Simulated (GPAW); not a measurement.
Computed results, one entry a study.

### Ti K ELNES/XANES of rock-salt (TiN)₁₋ₓ(TiC)ₓ at x = 0.5 from DFT

The cell holds 16 atoms: 8 Ti, 4 C and 4 N. Cell: a = 6.058 Å, b = 6.058 Å, c = 6.058 Å, α = 60.0°, β = 60.0°, γ = 60.0°. 16-atom rock-salt cell, 4 of 8 N sites taken by C at random, lattice constants typed for the ends and interpolated (Vegard), atoms relaxed.

* method: X-ray absorption from dipole matrix elements to empty bands, plane-wave PAW PBE (and 2 further levels or steps)
* program: GPAW 26.7.0
* settings of one run: absorber element Ti, edge K, core hole XCH, cutoff 500 eV, 5×5×5 k-mesh, smearing width 0.1 eV, charge keyword -1 e, hole distance 6.058 Å, k mesh spectrum 6×6×6, empty bands 122, core width tabulated 0.94 eV
* cost: 6 runs, 47 min in all on 4 MPI ranks of Arm Neoverse V1, shared host (the runs of this entry)
* notes: The strongest dipole feature below the main edge lies at 4.7 eV (height 0.54); the site lacks an inversion centre, which allows local p–d mixing besides the mixing with the neighbours’ empty states; the run doesn’t separate the two. The holes are only 6.1 Å apart, so the shape is probably not converged with cell size; no larger cell was run here.
* absorber and edge: Ti K, atom 1 of the ground-state input (counted from 1)
* surroundings: 1 C at 2.14 Å, 1 N at 2.14 Å, 2 C at 2.14 Å and 2 N at 2.14 Å (octahedral)
* highest intensity below 24 eV: 17.3 eV above the zero, height 2.44
* photon energy of the zero, with the added terms: 4961.0 eV (raw 4983.8 eV; uncertain by a few eV)

The Ti K edge of atom 1, with 1 C at 2.14 Å, 1 N at 2.14 Å, 2 C at 2.14 Å and 2 N at 2.14 Å (octahedral), has its highest intensity of the first 24 eV at 17.3 eV above the zero, near 4978 eV in photon energy (uncertain by a few eV), 2.4 times the mean level of the first 20 eV (Gaussian full width 0.94 eV up to 4 eV, rising linearly to 3.5 eV at 25 eV). At the Ti K edge of atom 1 polarisation matters most near 16.8 eV, where the curves differ by 0.5 on this scale.

[Hosts, paths, dates, database ids (printed as entryN), source tags and the programs' standing remarks are cut or masked in the printed files.]

[Lists of maxima count a maximum above −3 eV only where it reaches 4 % of the highest in the window and stands out from its surroundings by 2 % of it (1.5 % where it reaches 55 %); shoulders and weaker maxima are passed over, and of the rest the first, up to two pre-edge ones and the few strongest are named.]
